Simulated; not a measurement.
Entries from a set of simulations; values are calculated unless marked as measured.

```
! title: Pt-Al-Al-Pt stack of (100) layers: lattice stability ahead of a resistivity run
! method: DFT PBEsol, scalar-relativistic, plane waves, PAW; PAW set soft_1
! program: unnamed code
! settings of one run: cutoff 420 eV, 8×8×1 k-mesh, Methfessel-Paxton occupations, smearing width 0.2 eV, 2×2×1 q-mesh, PAW set soft 1
! cost: 7 runs, 8.7 min in all on 4 threads of Arm Neoverse V1, shared host (the runs of this entry)
! notes: Values taken over the cell’s volume include its vacuum. The program’s warnings: symmetry narrowed by fft grid and vibrations at or below zero. No spin–orbit coupling, which matters for Pt. The structure is a hand-built model. The structure was built by hand as an ordered model, and its stability against other phases was not tested.
! phonon run of the rows without a label of their own: PBEsol, q 2×2×1, k 8×8×1
! softest mode on the q mesh: 10.1 cm⁻¹ at q = (0, 0, 0)
! highest frequency, solved or plainly interpolated: 387 cm⁻¹
CELL_PARAMETERS angstrom
2.80758 0.00000 0.00000
0.00000 2.80758 0.00000
0.00000 0.00000 35.95000
ATOMIC_POSITIONS crystal
Pt 0.00000 0.00000 0.16387
Al 0.50000 0.50000 0.20656
Al 0.00000 0.00000 0.26841
Pt 0.50000 0.50000 0.31110
```

[Logs are printed without paths, hosts, clocks, repeated set-up lines and the standing remarks that a program may print on its own settings, such as how far it seeks lower states.]

[Hosts, paths, dates, database ids (printed as entryN), source tags and the programs' standing remarks are cut or masked in the printed files.]
